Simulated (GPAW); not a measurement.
# Be(0001): dipole along the normal against field, fitted and tested on a withheld row

System: Be(0001), 7 Be in the cell. Cell as run: a = 2.290, b = 2.290, c = 24.765 Å, angles 90.0, 90.0, 60.0°, 7 atoms. From the study “Screening of a field by a 7-layer slab of Be(0001)”.

Method: GPAW, PAW setups; slab in vacuum, relaxation; induced dipole against applied field (GPAW 26.7.0). Settings shared by all rows: cutoff 400 eV. The in-plane lattice was kept as typed, which isn't the functional's own and leaves some strain; spin-orbit coupling and temperature are left out.

Results; the value marked ? is withheld:

| field (V/Å) | dipole along the normal (e·Å) |
| --- | --- |
| -0.2 | -0.0684 |
| -0.1 | -0.0341 |
| -0.05 | ? |
| 0 | 0.0005 |
| 0.05 | 0.0174 |
| 0.1 | 0.0346 |
| 0.2 | 0.0689 |
| 0.3 | 0.1033 |

Q: Choose a law, fit it, and give the withheld dipole along the normal (field = -0.05 V/Å).

**Law.** In a weak field the induced dipole is proportional to the field, so the points should lie on a straight line whose intercept is the permanent dipole. In symbols, p = c0 + c1 F, with dipole along the normal in e·Å.

**Fit.** Least squares on 7 rows: the means are 0.05 for F and 0.0174571 for the value; the sums about the means are Sxx = 0.175 and Sxy = 0.06008. So c1 = Sxy/Sxx = 0.343314 and c0 = 0.0174571 − c1 × 0.05 = 2.9143e-4.

| field (V/Å) | computed | fit | computed − fit |
| --- | --- | --- | --- |
| -0.2 | -0.0684 | -0.06837 | -0.00003 |
| -0.1 | -0.0341 | -0.03404 | -0.00006 |
| 0 | 0.0005 | 0.00029 | 0.00021 |
| 0.05 | 0.0174 | 0.01746 | -0.00006 |
| 0.1 | 0.0346 | 0.03462 | -0.00002 |
| 0.2 | 0.0689 | 0.06895 | -0.00005 |
| 0.3 | 0.1033 | 0.10329 | 0.00001 |

The slope, 0.343 e Å²/V, is the response of the cell; times 14.40 eV Å it is a polarisability volume α of 4.94 Å³. Over the cell's area of 4.542 Å², 4πα/A = 13.7 Å, which in a slab model is d (1 − 1/ε).

**Prediction.** At field = -0.05 V/Å the law predicts -0.01687 e·Å. The computed value is -0.0169 e·Å, within one unit of its last digit of the prediction. The row lies between fitted rows, so this is an interpolation. The miss is of the size of the rounding of the printed values.

Measured cost of this study's runs, whether or not they are used above (GPAW, whole script, PBE, Be, 7 atoms, k-mesh 16×16, cutoff 400 eV): 8 runs, 25 to 74 s each, on 1 thread of Intel Xeon Platinum 8375C at 2.90GHz (Ice Lake), shared host.

[Hosts, paths, dates, database ids (printed as entryN), source tags and the programs' standing remarks are cut or masked in the printed files.]
